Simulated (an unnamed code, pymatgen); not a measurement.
**From a powder pattern to the unit cell**

A single-phase powder gives the lines below with neutrons of λ = 2.41 Å. It contains Tl, V, S and Al.

Simulated with pymatgen: kinematic powder neutron diffraction, constant wavelength, bound coherent scattering lengths of natural elements, Lorentz factor 1/(sin² θ cos θ), nuclear scattering alone; isotropic B of 0.57 Å² (Tl), 1.08 Å² (V), 1.06 Å² (S) and 0.87 Å² (Al). In this Laue class inequivalent planes fall at the same angle; a line is named by one strong member, which may differ between radiations. Listed are lines of intensity 1 or more between 10° and 70°.

```csv
2θ (°),I
19.990,9.0
30.181,25.9
40.623,18.2
44.309,69.0
46.332,44.7
47.513,1.8
50.561,89.5
51.431,13.2
52.399,100.0
56.639,13.3
59.018,11.4
62.756,9.2
64.251,14.9
67.092,30.0
```

Q: What are the crystal system, the lattice parameters and the possible space groups?

The lines index on hexagonal axes, where 1/d² = 4(h² + hk + k²)/(3a²) + l²/c². Least squares over the listed lines gives 4/(3a²) = 0.097361 and 1/c² = 0.000576 Å⁻².

```
2θ (°)  1/d² obs     hkl  1/d² calc
19.990   0.02075     006    0.02075
30.181   0.04668     009    0.04668
40.623   0.08298  0 0 12    0.08298
44.309   0.09794     101    0.09794
46.332   0.10658     104    0.10658
47.513   0.11177     015    0.11177
50.561   0.12560     107    0.12560
51.431   0.12966  0 0 15    0.12966
52.399   0.13424     018    0.13424
56.639   0.15499  1 0 10    0.15499
59.018   0.16709  0 1 11    0.16709
62.756   0.18671  0 0 18    0.18671
64.251   0.19475  1 0 13    0.19475
67.092   0.21031  0 1 14    0.21031
```

Cell: a = 3.7006 Å, c = 41.6568 Å; volume 494.1 Å³.

All indices obey -h+k+l=3n, so the lattice is rhombohedrally centred (R). The space group sets no further condition on zones or rows. Absences alone leave R3, R-3, R32, R3m and R-3m; intensities must choose among them.

The lines alone don't give the cell's content. In the model, 3 formula units of AlTlVS4 fill the cell, 23.5 Å³ a site, density 4.14 g/cm³.

Structure used (AlTlVS₄, R3m (no. 160)):

```csv
site,atom,x,y,z
3a,Tl,2/3,1/3,0.3233
3a,V,2/3,1/3,0.1068
3a,S,2/3,1/3,0.0582
3a,S,0,0,0.2808
3a,S,0,0,0.1261
3a,S,2/3,1/3,0.2057
3a,Al,0,0,0.2289
```

A made-up structure: cell and coordinates come from a PBEsol relaxation of a made-up starting structure.

What the underlying runs cost (AlTlVS4), all on 4 threads of Arm Neoverse V1, shared host:

| program | run | level | atoms | k-mesh | cutoff | wall time |
| --- | --- | --- | --- | --- | --- | --- |
| pymatgen | neutron powder pattern | – | – | – | – | 1.4 s |
| unnamed code | cell relaxation | PBEsol, spin-polarised | 7 | 8×8×8 | 420 eV | 6.7 min |

[Logs are printed without paths, hosts, clocks, repeated set-up lines and the standing remarks that a program may print on its own settings, such as how far it seeks lower states.]

[A formula made up here can match a known compound.]
